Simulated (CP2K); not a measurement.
# NEXAFS of 3-methylpyridine from linear-response TDDFT, part 2 of 2

Aim: the absorption lines of gas-phase 3-methylpyridine (N K edge), atom by atom, and how they depend on functional, basis and the core-level correction.

CP2K 2026.2; core excitations of 3-methylpyridine by linear-response TDDFT with core-valence separation.

So far. Step 4 (GW2X correction, N K edge): Against PBEh(45%) in aug-cc-pVDZ, the leading line moves by +4.79 eV, to 399.57 eV. Step 5 (Another functional, N K edge): Against PBEh(45%) in aug-cc-pVDZ, the leading line moves by -6.61 eV, to 388.17 eV; the strength of N6's goes from 0.0519 to 0.0398. The next line of N6 over the strength cut lies 5.01 eV higher, against 6.71.

### 6. Another basis, N K edge

Level of this step: core excitations by linear-response TDDFT with core-valence separation, all-electron GAPW, PBEh(45%) (CP2K).

Changed: basis from aug-cc-pVDZ to 6-31G*.

File run.inp:

```
&GLOBAL
  PROJECT mol
  RUN_TYPE ENERGY
  PRINT_LEVEL LOW
  PREFERRED_DIAG_LIBRARY SCALAPACK
&END GLOBAL
&FORCE_EVAL
  &DFT
    BASIS_SET_FILE_NAME EMSL_BASIS_SETS
    POTENTIAL_FILE_NAME POTENTIAL
    AUTO_BASIS RI_XAS MEDIUM
    CHARGE 0
    &MGRID
      CUTOFF 300
      REL_CUTOFF 50
      NGRIDS 5
    &END MGRID
    &QS
      METHOD GAPW
    &END QS
    &POISSON
      PERIODIC NONE
      PSOLVER WAVELET
    &END POISSON
    &SCF
      SCF_GUESS ATOMIC
      EPS_SCF 1.0E-07
      MAX_SCF 60
    &END SCF
    &XC
      &XC_FUNCTIONAL
        &HYB_GGA_XC_PBEH
          _BETA 0.45
        &END HYB_GGA_XC_PBEH
      &END XC_FUNCTIONAL
      &HF
        FRACTION 0.45
        &MEMORY
          MAX_MEMORY 4800
        &END MEMORY
      &END HF
    &END XC
    &XAS_TDP
      &DONOR_STATES
        DEFINE_EXCITED BY_INDEX
        ATOM_LIST 6
        STATE_TYPES 1s
        N_SEARCH 7
        LOCALIZE
      &END DONOR_STATES
      TAMM_DANCOFF T
      N_EXCITED 30
      GRID N 150 200
      &KERNEL
        RI_REGION 3
        &XC_FUNCTIONAL
          &HYB_GGA_XC_PBEH
            _BETA 0.45
          &END HYB_GGA_XC_PBEH
        &END XC_FUNCTIONAL
        &EXACT_EXCHANGE
          FRACTION 0.45
        &END EXACT_EXCHANGE
      &END KERNEL
    &END XAS_TDP
    &LOCALIZE
    &END LOCALIZE
  &END DFT
  &SUBSYS
    &CELL
      ABC 14 14 14
      PERIODIC NONE
    &END CELL
    &TOPOLOGY
      &CENTER_COORDINATES
      &END CENTER_COORDINATES
    &END TOPOLOGY
    &COORD
      C    -2.088598    0.154054    0.025400
      C    -0.595163   -0.024204   -0.020592
      C     0.293449    1.025932    0.240471
      C     1.667237    0.788394    0.201010
      C     2.117347   -0.501428   -0.093816
      N     1.290567   -1.528927   -0.354640
      C    -0.027899   -1.273563   -0.318149
      H    -2.593395   -0.547993   -0.651300
      H    -2.382057    1.174164   -0.254427
      H    -2.477070   -0.033567    1.038376
      H    -0.088831    2.022973    0.467490
      H     2.381422    1.588977    0.393010
      H     3.186634   -0.723859   -0.129551
      H    -0.683642   -2.120953   -0.543284
    &END COORD
    &KIND C
      BASIS_SET 6-31G*
      POTENTIAL ALL
    &END KIND
    &KIND N
      BASIS_SET 6-31G*
      POTENTIAL ALL
    &END KIND
    &KIND H
      BASIS_SET 6-31G*
      POTENTIAL ALL
    &END KIND
  &END SUBSYS
&END FORCE_EVAL
```

The run is started by

```sh
$ OMP_NUM_THREADS=2 cp2k.psmp -i run.inp -o run.out
```

Numbers of over 12 decimals in the logs are rounded to 6 here.

The log of the run:

```text
 [... SCF ...]
 Total energy:                                              -287.280881
 [...]
  # Start of calculations for donor state of type 1s for atom   6 of kind N
    The following localized MO(s) have been associated with the donor state(s)
    based on the overlap with the components of a minimal STO basis:
                                             Spin   MO index     overlap(sum)
                                                1          1          0.99686
    The next best overlap for spin 1 is 0.00000 for MO with index    1
    Mulliken population analysis retricted to the associated MO(s) yields:
                                                  Spin  MO index     charge
                                                     1         1      0.997
    Calculations done:
    First singlet XAS excitation energy (eV):                394.810263
  !===========================================================================!
  !     End of TDDFPT driven X-rays absorption spectroscopy calculations      !
  !===========================================================================!
 ENERGY| Total FORCE_EVAL ( QS ) energy [hartree]           -287.280881
```

The job ended after 44 s (2 threads of Arm Neoverse V2, shared host; peak memory 1.5 GiB; 68 s of CPU time).

Against PBEh(45%) in aug-cc-pVDZ, the leading line moves by +0.03 eV, to 394.81 eV. The next line of N6 over the strength cut lies 6.84 eV higher, against 6.71.

| atom | energy (eV) | states | strength, one atom |
| --- | --- | --- | --- |
| N6 (bonded to 2 C) | 394.81 | 1 | 0.0515 |
|  | 401.65 | 1 | 0.0015 |
|  | 401.97 | 1 | 0.0076 |
|  | 402.40 | 1 | 0.0072 |

### 7. A changed run, N K edge

In this try the input is made faulty on purpose, to show what that does.

File run.inp:

```
&GLOBAL
  PROJECT mol
  RUN_TYPE ENERGY
  PRINT_LEVEL LOW
  PREFERRED_DIAG_LIBRARY SCALAPACK
&END GLOBAL
&FORCE_EVAL
  &DFT
    BASIS_SET_FILE_NAME EMSL_BASIS_SETS
    POTENTIAL_FILE_NAME POTENTIAL
    AUTO_BASIS RI_XAS MEDIUM
    CHARGE 0
    &MGRID
      CUTOFF 300
      REL_CUTOFF 50
      NGRIDS 5
    &END MGRID
    &QS
      METHOD GAPW
    &END QS
    &POISSON
      PERIODIC NONE
      PSOLVER WAVELET
    &END POISSON
    &SCF
      SCF_GUESS RESTART
      EPS_SCF 1.0E-07
      MAX_SCF 60
    &END SCF
    &XC
      &XC_FUNCTIONAL
        &HYB_GGA_XC_PBEH
          _BETA 0.45
        &END HYB_GGA_XC_PBEH
      &END XC_FUNCTIONAL
      &HF
        FRACTION 0.45
        &MEMORY
          MAX_MEMORY 4800
        &END MEMORY
      &END HF
    &END XC
    &XAS_TDP
      &DONOR_STATES
        DEFINE_EXCITED BY_INDEX
        ATOM_LIST 6
        STATE_TYPES 1s
        N_SEARCH 7
        LOCALIZE
      &END DONOR_STATES
      TAMM_DANCOFF T
      N_EXCITED 30
      GRID N 10 15
      &KERNEL
        RI_REGION 3
        &XC_FUNCTIONAL
          &HYB_GGA_XC_PBEH
            _BETA 0.45
          &END HYB_GGA_XC_PBEH
        &END XC_FUNCTIONAL
        &EXACT_EXCHANGE
          FRACTION 0.45
        &END EXACT_EXCHANGE
      &END KERNEL
    &END XAS_TDP
    &LOCALIZE
    &END LOCALIZE
  &END DFT
  &SUBSYS
    &CELL
      ABC 14 14 14
      PERIODIC NONE
    &END CELL
    &TOPOLOGY
      &CENTER_COORDINATES
      &END CENTER_COORDINATES
    &END TOPOLOGY
    &COORD
      C    -2.088598    0.154054    0.025400
      C    -0.595163   -0.024204   -0.020592
      C     0.293449    1.025932    0.240471
      C     1.667237    0.788394    0.201010
      C     2.117347   -0.501428   -0.093816
      N     1.290567   -1.528927   -0.354640
      C    -0.027899   -1.273563   -0.318149
      H    -2.593395   -0.547993   -0.651300
      H    -2.382057    1.174164   -0.254427
      H    -2.477070   -0.033567    1.038376
      H    -0.088831    2.022973    0.467490
      H     2.381422    1.588977    0.393010
      H     3.186634   -0.723859   -0.129551
      H    -0.683642   -2.120953   -0.543284
    &END COORD
    &KIND C
      BASIS_SET aug-cc-pVDZ
      POTENTIAL ALL
    &END KIND
    &KIND N
      BASIS_SET aug-cc-pVDZ
      POTENTIAL ALL
    &END KIND
    &KIND H
      BASIS_SET aug-cc-pVDZ
      POTENTIAL ALL
    &END KIND
  &END SUBSYS
&END FORCE_EVAL
```

The log of the run:

```text
 [... SCF ...]
 Total energy:                                              -287.319319
 [...]
  # Start of calculations for donor state of type 1s for atom   6 of kind N
    The following localized MO(s) have been associated with the donor state(s)
    based on the overlap with the components of a minimal STO basis:
                                             Spin   MO index     overlap(sum)
                                                1          1          0.99195
    The next best overlap for spin 1 is 0.00000 for MO with index    1
    Mulliken population analysis retricted to the associated MO(s) yields:
                                                  Spin  MO index     charge
                                                     1         1      0.992
    Calculations done:
    First singlet XAS excitation energy (eV):                394.795301
  !===========================================================================!
  !     End of TDDFPT driven X-rays absorption spectroscopy calculations      !
  !===========================================================================!
 ENERGY| Total FORCE_EVAL ( QS ) energy [hartree]           -287.319319
```

The job ended after 26 s (2 threads; peak memory 2.6 GiB).

The input has a fault: the atomic grid of the kernel is far too coarse. Against PBEh(45%) in aug-cc-pVDZ, the leading line moves by +0.02 eV, to 394.80 eV.

| atom | energy (eV) | states | strength, one atom |
| --- | --- | --- | --- |
| N6 (bonded to 2 C) | 394.80 | 1 | 0.0517 |
|  | 401.49 | 1 | 0.0025 |
|  | 401.72 | 1 | 0.0053 |
|  | 402.21 | 1 | 0.0033 |

### 8. The N K edge level by level

| level | exact exchange (%) | N6 (eV) |
| --- | --- | --- |
| PBE0 | 25 | 388.17 |
| PBEh(45%) | 45 | 394.78 |
| PBEh(45%) + GW2X | 45 | 399.57 |

Leading lines.

### 9. Results

| Item | Value |
| --- | --- |
| N 1s ionisation energy, PBEh(45%) + GW2X | N6 405.30 eV |
| N K edge, leading lines, PBEh(45%) + GW2X | N6 399.57 eV |

In words: At the N K edge the leading line of N6 moves from 388.2 eV (PBE0) to 394.8 eV (PBEh(45%)); with GW2X it lies at 399.6 eV (PBEh(45%)). Lines are vertical, at one geometry, with no vibrational structure. GW2X ionisation energies and lines can be off by 1 to 2 eV either way, and a good line position may hide errors that cancel. These values hold no scalar relativity, about 0.2 eV for N 1s. Rydberg lines, and the discretised continuum above threshold, depend on the basis and the box.

[Banner, clock and machine lines of the logs are left out without a mark of their own.]

[Logs are printed without paths, hosts, clocks, repeated set-up lines and the standing remarks that a program may print on its own settings, such as how far it seeks lower states.]

[Hosts, paths, dates, database ids (printed as entryN), source tags and the programs' standing remarks are cut or masked in the printed files.]
